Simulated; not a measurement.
# Simulated STM of Cu(110)-(2x1)-N added row, part 3 of 3

What would an STM show on Cu(110)-(2x1)-N added row at several biases?

Plane-wave DFT, PBE-D3(BJ), built-in PAW (the session's first sound run).

So far, work function, upper face (eV): step 2 (relaxing the slab) 5.17.

**3. Band densities for the images (continued)**

Level of this step: plane-wave DFT, PBE-D3(BJ), built-in PAW; Tersoff-Hamann images.

Band density in the cb plane at fractional x = 0.500, with atoms of Cu and N within 0.2 Å of it.

Values in units of 1e-1 Å⁻³, 8 rows by 16 columns, each cell a mean:
```
0.0 0.0 0.1 0.2 0.4 0.1 0.3 1.5 3.3 0.2 0.0 0.0 0.0 0.0 0.0 0.0
0.0 0.0 0.1 0.9 7.1 0.2 6.1 2.4 0.5 0.1 0.0 0.0 0.0 0.0 0.0 0.0
0.0 0.0 0.1 0.6 4.0 0.2 5.3 1.4 0.1 0.0 0.0 0.0 0.0 0.0 0.0 0.0
0.0 0.0 0.1 0.2 0.2 0.2 0.4 0.2 0.0 0.0 0.0 0.0 0.0 0.0 0.0 0.0
0.0 0.0 0.1 0.2 0.4 0.2 0.8 0.3 0.1 0.0 0.0 0.0 0.0 0.0 0.0 0.0
0.0 0.0 0.1 0.9 7.2 0.2 8.2 2.3 0.1 0.0 0.0 0.0 0.0 0.0 0.0 0.0
0.0 0.0 0.1 0.7 4.0 0.2 3.1 1.6 0.9 0.1 0.0 0.0 0.0 0.0 0.0 0.0
0.0 0.0 0.1 0.2 0.2 0.1 0.2 2.0 4.3 0.3 0.0 0.0 0.0 0.0 0.0 0.0
```
Columns run along c (16.0 Å, from fractional 0.25 to 0.97 of the cell), rows up along b (5.1 Å). Atoms in or near the plane, at fractional coordinates: Cu at (0.44, 0.25), Cu at (0.44, 0.75), Cu at (0.55, 0.26), Cu at (0.55, 0.74), N at (0.62, 0.00).

By hand: a state at energy E under a flat barrier decays with κ = 0.512 √(barrier in eV) Å⁻¹. For the window at +0.2 V the mean barrier is 5.18 − (+0.10) = 5.08 eV, so κ = 1.15 Å⁻¹ for states at the zone centre; the fit gives 1.29 Å⁻¹. It is larger, as for states with momentum along the surface, which decay faster.

Over the biases and setpoints the corrugation runs from 0.79 to 0.90 Å.

**4. Varying the input**

A run with a changed input: it repeats the earlier run that gave the images with kpoints.mp_grid.grid from [16, 12, 1] to [4, 3, 1]; its output block differs too.

File input.yaml:

```yaml
crystal:
  lattice:
    - [3.61, 0.0, 0.0]
    - [0.0, 5.1053109602, 0.0]
    - [0.0, 0.0, 22.2053109602]
  atoms:
    - { symbol: Cu, position: [0.0, 0.0, 0.3827913068] }
    - { symbol: Cu, position: [0.0, 0.5, 0.3827913068] }
    - { symbol: Cu, position: [0.5, 0.25, 0.4402697966] }
    - { symbol: Cu, position: [0.5, 0.75, 0.4402697966] }
    - { symbol: Cu, position: [0.0, 0.0, 0.4961016126] }
    - { symbol: Cu, position: [0.0, 0.5, 0.4969100425] }
    - { symbol: Cu, position: [0.5, 0.2607887105, 0.5536690645] }
    - { symbol: Cu, position: [0.5, 0.7392112895, 0.5536690645] }
    - { symbol: Cu, position: [0.0, 0.0, 0.6136640073] }
    - { symbol: "N", position: [0.5, 0.0, 0.6154912936] }
kpoints:
  mp_grid: { grid: [4, 3, 1] }
hamiltonian:
  xc: pbe
  dispersion: d3bj
scf:
  occupations: { method: fermi_dirac, width: 0.05 }
  convergence: { dr2_threshold: 1.0e-09 }
  n_extra_bands: 22
efield:
  axis: 3
  dipole_correction: true
  ramp_position: 0.97
  ramp_width: 0.06
output:
  band_densities: [{ e_range: [-0.7, 0] }, { e_range: [0, 0.7] }]
  write_potential: true
  write_density: true
  volumetric_format: npy
```

Started as:

```
$ dft run input.yaml --threads 4 --pin off --max-ram 6144MiB --backend cpu --events-out ev --progress --plain --runs-dir out
```

Numbers of over 12 decimals in the logs are rounded to 6 here.

Log:

```text
[...]
Crystal: 10 atoms, lattice volume = 409.248 Å³
Basis set: ecut = 420 eV, 7979 PW (Γ)
Bands: 110, of which v1, the nominal top of the filled ones, is band 88 counted from 1 (87 counted from 0)
Symmetry: 4 space group operations
[...]
k-points: 6 of 12
[...]
SCF iter   1: F=—  HF=-60009.728390 eV  |F-HF|=—  |Δ(HF+E_count)|=         —  Δρ=5.75e-3  dr2=4.14e-1  ethr=1.77e-3  p=-0.063 e·Å  D=-2.81e-2 V/Å  ΔV_dip=0.62 eV  dr2_dipole=6.96e-2  V_vac-E_F(+/−)=4.84/4.22 eV  ⟨swp⟩=7.8  Hψ=2822  notcnv=0  defer=31
[...]
SCF iter  15: F=-60009.718910 eV  HF=-60009.718910 eV  |F-HF|=1.25e-9  |Δ(HF+E_count)|=   6.38e-9  Δρ=3.17e-7  dr2=3.11e-10  ethr=1.00e-12  p=-0.078 e·Å  D=-3.43e-2 V/Å  ΔV_dip=0.76 eV  dr2_dipole=1.75e-11  V_vac-E_F(+/−)=5.12/4.36 eV  ⟨swp⟩=4.7  Hψ=1664  notcnv=0
SCF 1 converged in 15 iterations: F = -60009.718910 eV  dr2 = 3.11e-10
[...]
SCF converged after 15 iterations
Free energy (F): -60009.718910 eV
[...]
Internal energy: -60009.692449 eV  (E = F + TS)
E sigma→0 (E₀):  -60009.705680 eV
Entropy (-TS):   -0.026461 eV (-2.646 meV/atom)
Fermi energy:    1.127634 eV
Dipole field:    D = -0.034324 V/Å  (p = -0.077629 e·Å, saw-weighted, corrected)
Work function:   Φ+ = 5.1205 eV   Φ− = 4.3583 eV
[...]
--- Band table (eV; the first three rows and the last of 6) ---
  k-point 0: bands = [... 84 lower, -0.2558, -0.0069, 0.0486, 0.9883, 1.0818, 1.5207, 2.4274, 3.2028, ... 18 higher]
  k-point 1: bands = [... 84 lower, -0.4573, -0.4379, -0.1423, 0.0635, 1.0078, 2.3340, 3.7320, 4.4226, ... 18 higher]
  k-point 2: bands = [... 84 lower, -0.1460, 0.3923, 0.4920, 1.1943, 1.3987, 1.5488, 2.3184, 3.4681, ... 18 higher]
  k-point 5: bands = [... 84 lower, 0.0749, 0.4462, 0.4598, 0.8924, 1.2736, 1.6524, 1.9869, 2.6671, ... 18 higher]
--- Band densities, each state counted as filled ---
  window                                       electrons  max residual (eV)  cut levels
  e_range: [-0.7, 0]                            2.833333             2.6e-6           0
  e_range: [0, 0.7]                             3.000000             2.3e-4           0
```

Elapsed: 5.7 s, on 4 threads of Intel Xeon 6975P-C (Granite Rapids), shared host; peak memory 1.2 GiB.

| quantity | this run | earlier run | difference |
| --- | --- | --- | --- |
| work function, upper face (eV) | 5.121 | 5.176 | -0.055 |
| work function, lower face (eV) | 4.358 | 4.313 | 0.045 |
| dipole along the normal (e·Å) | -0.07763 | -0.08784 | 0.010 |
| decay constant at -0.7 V (Å⁻¹) | 1.332 | 1.354 | -0.021 |
| corrugation at -0.7 V, setpoint from 3.5 Å (Å) | 1.036 | 0.7897 | 0.25 |
| decay constant at +0.7 V (Å⁻¹) | 1.283 | 1.303 | -0.021 |
| corrugation at +0.7 V, setpoint from 3.5 Å (Å) | 0.9909 | 0.8253 | 0.17 |

What moves beyond 0.01 in its unit (for the dipole 0.5 % and 5e-5 e·Å, for corrugations under 0.1 Å a tenth of their size): corrugation at -0.7 V, setpoint from 3.5 Å (+0.246 Å), dipole along the normal (+0.0102 e·Å), corrugation at +0.7 V, setpoint from 3.5 Å (+0.166 Å), work function, upper face (-0.0551 eV) and work function, lower face (+0.0451 eV), among others.

The change shows in the results, which are not taken further.

**5. The same run with other settings**

Another changed input: it repeats the earlier run that gave the images with efield.dipole_correction from true to false and efield.amplitude to 0.05; its output block differs too.

Changes to input.yaml since step 4:

```diff
@@ -17,3 +17,3 @@
 kpoints:
-  mp_grid: { grid: [4, 3, 1] }
+  mp_grid: { grid: [16, 12, 1] }
 hamiltonian:
@@ -27,5 +27,6 @@
   axis: 3
-  dipole_correction: true
+  dipole_correction: false
   ramp_position: 0.97
   ramp_width: 0.06
+  amplitude: 0.05
 output:
```

Log:

```text
[...]
Crystal: 10 atoms, lattice volume = 409.248 Å³
Basis set: ecut = 420 eV, 7979 PW (Γ)
Bands: 110, of which v1, the nominal top of the filled ones, is band 88 counted from 1 (87 counted from 0)
Symmetry: 4 space group operations
[...]
k-points: 63 of 192
[...]
SCF iter   1: F=—  HF=-60009.770411 eV  |F-HF|=—  |Δ(HF+E_count)|=         —  Δρ=4.20e-3  dr2=1.23e-1  ethr=1.77e-3  p=-0.063 e·Å  V_vac-E_F(+/−)=5.13/4.07 eV  ⟨swp⟩=7.8  Hψ=30327  notcnv=0  defer=432
[...]
SCF iter  14: F=-60009.775221 eV  HF=-60009.775221 eV  |F-HF|=1.69e-8  |Δ(HF+E_count)|=   3.65e-8  Δρ=3.93e-7  dr2=4.33e-10  ethr=1.00e-12  p=-0.075 e·Å  V_vac-E_F(+/−)=5.28/4.21 eV  ⟨swp⟩=15.3  Hψ=35030  notcnv=0
SCF 1 converged in 14 iterations: F = -60009.775221 eV  dr2 = 4.33e-10
[...]
SCF converged after 14 iterations
Free energy (F): -60009.775221 eV
[...]
Internal energy: -60009.745820 eV  (E = F + TS)
E sigma→0 (E₀):  -60009.760520 eV
Entropy (-TS):   -0.029401 eV (-2.940 meV/atom)
Fermi energy:    1.101225 eV
Dipole field:    D = -0.033252 V/Å  (p = -0.075203 e·Å, saw-weighted)
Work function:   not extracted (applied field tilts the vacuum); planar V_es + V_field profile in the machine report
[...]
--- Band table (eV; the first three rows and the last of 63) ---
  k-point 0: bands = [... 84 lower, -0.2408, 0.0058, 0.0337, 1.0083, 1.1231, 1.5765, 2.4713, 3.2066, ... 18 higher]
  k-point 1: bands = [... 84 lower, -0.2052, -0.0948, 0.0411, 0.6254, 1.2401, 1.8510, 2.4863, 3.3667, ... 18 higher]
  k-point 2: bands = [... 84 lower, -0.2985, -0.1679, 0.0067, 0.2281, 1.2103, 2.0067, 3.0185, 3.6376, ... 18 higher]
  k-point 62: bands = [... 84 lower, 0.0611, 0.2658, 0.4805, 0.8232, 1.4443, 1.6006, 2.3454, 2.4081, ... 18 higher]
--- Band densities, each state counted as filled ---
  window                                       electrons  max residual (eV)  cut levels
  e_range: [-0.7, 0]                            2.739583             3.1e-6           0
  e_range: [0, 0.7]                             2.385417             1.6e-4           0
```

Elapsed: 57 s, on 4 threads; peak memory 3.1 GiB; 3.7 min of CPU time.

```csv
quantity,this run,earlier run,difference
dipole along the normal (e·Å),-0.07520,-0.08784,0.013
decay constant at -0.7 V (Å⁻¹),1.360,1.354,0.0063
"corrugation at -0.7 V, setpoint from 3.5 Å (Å)",0.7882,0.7897,-0.0014
decay constant at +0.7 V (Å⁻¹),1.310,1.303,0.0068
"corrugation at +0.7 V, setpoint from 3.5 Å (Å)",0.8232,0.8253,-0.0022
```

The applied field differs between the two, so the dipoles differ in any case.

With the dipole correction off, the periodic images add a field of their own to the typed one.

These numbers are not those of the isolated slab.

**6. Results**

| Item | Value |
| --- | --- |
| work function | 5.18 eV |
| filled states, sample bias -0.2 V, setpoint the mean density at 3.5 Å | corrugation 0.90 Å, highest over N |
| filled states, sample bias -0.7 V, setpoint the mean density at 3.5 Å | corrugation 0.79 Å, highest over Cu |
| filled states, sample bias -1.5 V, setpoint the mean density at 3.5 Å | corrugation 0.80 Å, highest over Cu |
| empty states, sample bias +0.2 V, setpoint the mean density at 3.5 Å | corrugation 0.83 Å, highest over N |
| empty states, sample bias +0.7 V, setpoint the mean density at 3.5 Å | corrugation 0.83 Å, highest over Cu |
| empty states, sample bias +1.5 V, setpoint the mean density at 3.5 Å | corrugation 0.89 Å, highest over Cu |

The bright spots lie over N or, by bias and height, over Cu in the filled states and over N or, by bias and height, over Cu in the empty states, with corrugations from 0.79 to 0.90 Å. Between 3 and 5 Å the density falls as exp(−2κz) with κ from 1.21 to 1.37 Å⁻¹, so the current drops by a factor of 11 to 15 per ångström. The Tersoff-Hamann model takes an s-wave tip and leaves out forces between tip and sample. The in-plane cell was held at the value typed in, not relaxed.

[Logs are printed without paths, hosts, clocks, repeated set-up lines and the standing remarks that a program may print on its own settings, such as how far it seeks lower states.]

[Hosts, paths, dates, database ids (printed as entryN), source tags and the programs' standing remarks are cut or masked in the printed files.]
